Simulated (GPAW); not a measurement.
# O K ELNES/XANES of AgO (I4_1/a) from DFT

What does one-electron theory with a core hole give for the O K edge of AgO (I4_1/a)?

Calculated with GPAW 26.7.0; X-ray absorption from dipole matrix elements to empty bands, plane-wave PAW LDA.

## Step 1: The structure

The structure is tetragonal, space group I4_1/a (No. 88). The conventional cell has a = 6.833 Å, b = 6.833 Å, c = 9.122 Å, α = 90.00°, β = 90.00°, γ = 90.00°. Nearest to Ag lie 2 O at 2.17 Å. Nearest to Ag lie 4 O at 2.02 Å. Nearest to O lie 3 Ag at 2.02 to 2.17 Å. Farther neighbours and most contacts between anions are not listed.

## Step 2: Ground state of the crystal

The ground state comes first: it tells whether the system has a gap, which decides how the excited electron is treated.

Contents of scf.py:

```python
import numpy as np
from ase import Atoms
from ase.parallel import parprint, paropen
from gpaw import GPAW, PW, FermiDirac, Mixer, MixerDif, setup_paths
from gpaw.test import gen
setup_paths.insert(0, '.')
gen('O', name='nch1s', xcname='LDA', corehole=(1, 0, 0), write_xml=True)
from gpaw.mpi import world
world.barrier()

atoms = Atoms('Ag8O8',
    cell=[[-3.4165, 3.4165, 4.561],
     [3.4165, -3.4165, 4.561],
     [3.4165, 3.4165, -4.561]],
    scaled_positions=[[0.375, 0.125, 0.75],
     [0.375, 0.625, 0.75],
     [0.375, 0.625, 0.25],
     [0.875, 0.625, 0.25],
     [0.875, 0.625, 0.75],
     [0.875, 0.125, 0.75],
     [0.875, 0.125, 0.25],
     [0.375, 0.125, 0.25],
     [0.742, 0.3992, 0.8168],
     [0.6752, 0.992, 0.8428],
     [0.5824, 0.9252, 0.1832],
     [0.1492, 0.8324, 0.1572],
     [0.008, 0.8508, 0.6832],
     [0.0748, 0.258, 0.6572],
     [0.1676, 0.3248, 0.3168],
     [0.6008, 0.4176, 0.3428]],
    pbc=True)
atoms.calc = calc = GPAW(legacy_gpaw=True, mode=PW(500, force_complex_dtype=True), xc='LDA', setups={8: 'nch1s'},
    kpts={'size': (3, 3, 3), 'gamma': True}, occupations=FermiDirac(0.05),
    charge=0, mixer=Mixer(0.1, 5, 50), maxiter=150,
    convergence={'density': 0.0001, 'eigenstates': 1e-6}, txt='scf.txt')
energy = atoms.get_potential_energy() + calc.get_reference_energy()
ef = calc.get_fermi_level()
out = dict(energy=energy, fermi=ef, forces=atoms.get_forces().tolist())
parprint(f'all-electron energy {energy:.4f} eV, Fermi level {ef:.4f} eV')
ev = np.array([[calc.get_eigenvalues(k, s) for k in range(len(calc.get_ibz_k_points()))] for s in range(calc.get_number_of_spins())])
out['homo'], out['lumo'], out['counts'] = ev[ev < ef].max(), ev[ev > ef].min(), sorted(set((ev < ef).sum((0, 2)).tolist()))
out['filled'] = (ev[:, 0] < ef).sum(1).tolist()
import json
with paropen('out.json', 'w') as f:
    json.dump(out, f)
```

Launch:

```console
$ OMP_NUM_THREADS=1 mpirun -n 4 gpaw python scf.py
```

Numbers of over 12 decimals in the logs are rounded to 6 here.

Output:

```text
Input parameters:
  convergence: {density: 0.0001,
                eigenstates: 1e-06}
  kpts: {gamma: True,
         size: (3, 3, 3)}
  maxiter: 150
  mixer: {backend: pulay,
          beta: 0.1,
          method: separate,
          nmaxold: 5,
          weight: 50}
  mode: {ecut: 500.0,
         force_complex_dtype: True,
         name: pw}
  occupations: {fixmagmom: False,
                name: fermi-dirac,
                width: 0.05}
  setups: {8: nch1s}

Initialize ...

[... PAW data sets ...]

Reference energy: -1171939.522575  # eV

Spin-paired calculation

[... convergence settings ...]
Symmetries present (total): 1
  [... symmetry matrices ...]

27 k-points: 3 x 3 x 3 Monkhorst-Pack grid
14 k-points in the irreducible part of the Brillouin zone
       k-points in crystal coordinates                weights
   0:     0.00000000    0.00000000    0.00000000          1/27
   1:     0.00000000    0.00000000    0.33333333          2/27
   2:     0.00000000    0.33333333   -0.33333333          2/27
   3:     0.00000000    0.33333333    0.00000000          2/27
   4:     0.00000000    0.33333333    0.33333333          2/27
   5:     0.33333333   -0.33333333   -0.33333333          2/27
   6:     0.33333333   -0.33333333    0.00000000          2/27
   7:     0.33333333   -0.33333333    0.33333333          2/27
   8:     0.33333333    0.00000000   -0.33333333          2/27
   9:     0.33333333    0.00000000    0.00000000          2/27
          ...
  13:     0.33333333    0.33333333    0.33333333          2/27

Wave functions: Plane wave expansion
  Cutoff energy: 500.000 eV
  Number of coefficients (min, max): 5404, 5440
  Pulay-stress correction: 0.000000 eV/Ang^3 (de/decut=0.000000)
  Using FFTW library
  Wavefunction extrapolation:
    Improved wavefunction reuse through dual PAW basis

Occupation numbers: Fermi-Dirac:
  width: 0.0500  # eV

Eigensolver
   Davidson(niter=2)

Densities:
  Coarse grid: 35*35*35 grid
  Fine grid: 70*70*70 grid
  Total Charge: 0.000000

Density mixing:
  Method: separate
  Backend: pulay
  Linear mixing parameter: 0.1
  old densities: 5
  Width of damping distribution: 1.1
  Damping of long wavelength oscillations: 50

[... Hamiltonian set-up ...]
Number of atoms: 16
Number of atomic orbitals: 128
Number of bands in calculation: 115
Number of valence electrons: 184
Bands to converge: occupied

... initialized

Initializing position-dependent things.

Density initialized from atomic densities
Creating initial wave functions:
  115 bands from LCAO basis set

              Ag
                 O
           Ag      Ag
               O        O
                AAgO
                   O
              Ag      Ag
                 O
                   Ag    O
                     O

Atomic positions and initial magnetic moments

Positions:
   0 Ag     1.708250    3.416500   -1.140250    ( 0.0000,  0.0000,  0.0000)
   1 Ag     3.416500    1.708250    1.140250    ( 0.0000,  0.0000,  0.0000)
   2 Ag     1.708250    0.000000    3.420750    ( 0.0000,  0.0000,  0.0000)
   3 Ag    -0.000000    1.708250    5.701250    ( 0.0000,  0.0000,  0.0000)
   4 Ag     1.708250    3.416500    3.420750    ( 0.0000,  0.0000,  0.0000)
   5 Ag    -0.000000    5.124750    1.140250    ( 0.0000,  0.0000,  0.0000)
   6 Ag    -1.708250    3.416500    3.420750    ( 0.0000,  0.0000,  0.0000)
[...]
13 O      2.871227    1.619421   -1.479588    ( 0.0000,  0.0000,  0.0000)
  14 O      1.619421    0.545273    0.800912    ( 0.0000,  0.0000,  0.0000)
  15 O      0.545273    1.797079    3.081412    ( 0.0000,  0.0000,  0.0000)

Unit cell:
           periodic     x           y           z      points  spacing
  1. axis:    yes   -3.416500    3.416500    4.561000    35     0.1563
  2. axis:    yes    3.416500   -3.416500    4.561000    35     0.1563
  3. axis:    yes    3.416500    3.416500   -4.561000    35     0.1380

  Lengths:   6.644371   6.644371   6.644371
  Angles:  118.112721 118.112721  93.301178

Effective grid spacing dv^(1/3) = 0.1706

iter:   1   -94.013376
iter:   2   -82.776769   -1.39  -1.27
iter:   3   -77.420985   -1.30  -1.41
iter:   4   -77.131773   -2.55  -1.68
iter:   5   -76.963157   -2.53  -1.83
iter:   6   -76.770302   -2.99  -2.55
iter:   7   -76.766822   -4.11  -2.83
iter:   8   -76.768617c  -4.63  -2.94
iter:   9   -76.765186c  -4.66  -3.03
iter:  10   -76.765063c  -5.63  -3.43
iter:  11   -76.765132c  -5.98  -3.75
iter:  12   -76.765070c  -6.96c -4.11c

Converged after 12 iterations.

Dipole moment: (-16.265340, 16.265344, -0.000001) |e|*Ang

Energy contributions relative to reference atoms: (reference = -1171939.522575)

Kinetic:        +15.991288
Potential:      -24.896978
External:        +0.000000
XC:             -68.268380
Entropy (-ST):   -0.007105
Local:           +0.412553
SIC:             +0.000000
--------------------------
Free energy:    -76.768623
Extrapolated:   -76.765070

Showing only first 2 kpts
 Kpt  Band  Eigenvalues  Occupancy
  0    90      5.34769    1.79239
  0    91      5.34771    1.79233
  0    92      6.29620    0.00000
  0    93      6.54094    0.00000

  1    90      4.69265    2.00000
  1    91      4.93353    1.99994
  1    92      6.05321    0.00001
  1    93      6.19869    0.00000

Fermi level: 5.45547

Gap: 0.222 eV
Transition (v -> c):
  (s=0, k=0, n=91, [0.00, 0.00, 0.00]) -> (s=0, k=11, n=92, [0.33, 0.33, -0.33])
Direct/indirect transitions are different
Direct gap: 0.713 eV
Transition at: (s=0, k=11, n=91, [0.33, 0.33, -0.33])

Forces in eV/Ang:
  0 Ag    0.00001    0.00000    0.00000
  1 Ag   -0.00000    0.00001   -0.00000
  2 Ag   -0.00001   -0.00000    0.00000
  3 Ag    0.00000   -0.00001   -0.00000
  4 Ag   -0.00000   -0.00000   -0.00000
  5 Ag    0.00000   -0.00000    0.00000
  6 Ag    0.00000    0.00000   -0.00000
[...]
13 O    -0.40114    0.29941   -0.01242
 14 O     0.29950    0.40120   -0.01257
 15 O     0.40118   -0.29957   -0.01253
Scalar-relativistic atomic LDA calculation for O (Oxygen, Z=8)
Core hole in 1s state (1s occupation: 2.0)
300 radial gridpoints.
|------------------------------------------------|
|------------------------------------------------|
[... the atom generator's iteration count ...]

Energy contributions:
-------------------------
Kinetic:      +74.266897
XC:            -7.772280
Potential:   -141.018865
-------------------------
Total:        -74.524248

state      eigenvalue         ekin         rmax
-----------------------------------------------
1s^2.0 :   -18.772897    28.821965        0.130
2s^2.0 :    -0.872866     3.204810        0.874
2p^4.0 :    -0.337925     2.553337        0.813
-----------------------------------------------
(units: Bohr and Hartree)

Generating PAW setup
Kinetic energy of the core from tauc = 57.689706
Cutoffs:
rc(s)=1.300
rc(p)=1.130
rc(d)=1.170
rc(vbar)=1.300
rc(comp)=1.260
rc(nct)=1.300

Kinetic energy of the core states: 57.643930
Charge: 0.0
Core electrons: 2.0
Valence electrons: 6.0
Pseudo-core charge: 0.000776
Shape function alpha=6.299
Pseudo-electron charge 5.666261
state    eigenvalue         norm
--------------------------------
2s(2) :    -0.872866     1.079797
*s    :     0.127134
2p(4) :    -0.337925     0.876472
*p    :     0.662075
*d    :     0.000000
--------------------------------

Diagonalizing with gridspacing h=0.050

state   all-electron     PAW
-------------------------------
2s:      -0.872866    -0.873954
2p:      -0.337925    -0.341740
*d:                    0.050276
*f:                    0.077289
-------------------------------
all-electron energy -1172016.2876 eV, Fermi level 5.4555 eV
```

Wall time 77 s (4 MPI ranks of AMD EPYC 7R43, shared host); peak memory 0.37 GiB; 5.1 min of CPU time.

The mesh shows a gap of only 0.22 eV, so the system is treated as a metal and the core electron is put at the Fermi level (neutral cell).

## Step 3: Reference energy of the cell

The photon energy needs a difference of total energies, so the cell and mesh of the coming hole run are first run without a hole.

scf.py, as its differences from that of step 2:

```diff
@@ -32,3 +32,3 @@
 atoms.calc = calc = GPAW(legacy_gpaw=True, mode=PW(500, force_complex_dtype=True), xc='LDA', setups={8: 'nch1s'},
-    kpts={'size': (3, 3, 3), 'gamma': True}, occupations=FermiDirac(0.05),
+    kpts={'size': (4, 4, 4), 'gamma': True}, occupations=FermiDirac(0.1),
     charge=0, mixer=Mixer(0.1, 5, 50), maxiter=150,
```

Output:

```text
Input parameters:
  convergence: {density: 0.0001,
                eigenstates: 1e-06}
  kpts: {gamma: True,
         size: (4, 4, 4)}
  maxiter: 150
  mixer: {backend: pulay,
          beta: 0.1,
          method: separate,
          nmaxold: 5,
          weight: 50}
  mode: {ecut: 500.0,
         force_complex_dtype: True,
         name: pw}
  occupations: {fixmagmom: False,
                name: fermi-dirac,
[...]
2s(2) :    -0.872866     1.079797
*s    :     0.127134
2p(4) :    -0.337925     0.876472
*p    :     0.662075
*d    :     0.000000
--------------------------------

Diagonalizing with gridspacing h=0.050

state   all-electron     PAW
-------------------------------
2s:      -0.872866    -0.873954
2p:      -0.337925    -0.341740
*d:                    0.050276
*f:                    0.077289
-------------------------------
all-electron energy -1172016.2596 eV, Fermi level 5.4008 eV
[key lines of the parts left out:]
Converged after 12 iterations.
Dipole moment: (-16.261700, 16.261703, -0.000001) |e|*Ang
Free energy:    -76.771430
Fermi level: 5.40077
```

Wall time 3.1 min (4 MPI ranks); peak memory 0.45 GiB; 13 min of CPU time.

Reference energy: -1172016.260 eV with the cores included.

(Continued in part 2 of 2.)

[Banner, clock and machine lines of the logs are left out without a mark of their own.]

[Logs are printed without paths, hosts, clocks, repeated set-up lines and the standing remarks that a program may print on its own settings, such as how far it seeks lower states.]

[Hosts, paths, dates, database ids (printed as entryN), source tags and the programs' standing remarks are cut or masked in the printed files.]

[Lists of maxima count a maximum above −3 eV only where it reaches 4 % of the highest in the window and stands out from its surroundings by 2 % of it (1.5 % where it reaches 55 %); shoulders and weaker maxima are passed over, and of the rest the first, up to two pre-edge ones and the few strongest are named.]
